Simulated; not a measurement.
# Is the response still linear at 0.3 V/Å? 1T-CoBrI under 1T-ZrSSe, AA'

The dipole of a slab grows in proportion to a weak field along its normal. Does the weak-field slope carry to a strong field?

How it was computed: unnamed code, plane waves with PAW datasets (the program's set soft_2), PBE-D3(BJ); atoms held at their relaxed places, 18 Å of vacuum, dipole correction, cell area 11.87 Å², spin-polarised, 18×18 k-points, smearing 0.02585 eV. Without field the slab has no gap over 0.05 eV.

| run | field (V/Å) | dipole (e·Å) |
| --- | --- | --- |
| run 1 | −0.05 | −0.09343 |
| run 2 | 0.00 | −0.05850 |
| run 3 | 0.05 | −0.02397 |
| run 4 | 0.10 | 0.01026 |
| run 5 | 0.30 | ? |

Q: Estimate the withheld value from the rows shown.

A least-squares line through the 4 rows shown has slope 0.691200 and intercept −0.058690; no row lies more than 0.00019 e·Å off it. A perfect conductor with that slope would be 180.95 × 0.69120 / 11.87 = 10.54 Å thick. At 0.30 it gives 0.691200 × 0.30 + (−0.058690) = 0.14867 e·Å, beyond the rows fitted. Rounding and scatter of the rows alone allow about ±0.00070 e·Å there.

The run itself gives 0.14586 e·Å: a miss of −0.00281 e·Å. That is 1.4 % of the induced dipole, a small departure from the straight line.

**Limits.** Ions are held, so this is the electronic response. Of the series that stay linear within 1 %, this collection keeps about one in seven, and it keeps all that bend. With a small gap or none the response hangs on mesh and smearing, which were not varied here. Spin-orbit coupling is left out, which changes the bands of elements this heavy.

Wall times in the study that this comes from, which may hold more runs than are used here (PBE-D3(BJ), spin-polarised, ZrCoSeSIBr, 6 atoms, cutoff 420 eV), all on 4 threads of AMD EPYC 9R14 (Zen 4), shared host:

| run | k-mesh | runs | wall time |
| --- | --- | --- | --- |
| cell relaxation | 12×12×1 | 1 | 3 min |
| SCF, bands and DOS | 18×18×1 | 2 | 49 to 52 s each |
| SCF and bands | 18×18×1 | 4 | 38 to 40 s each |
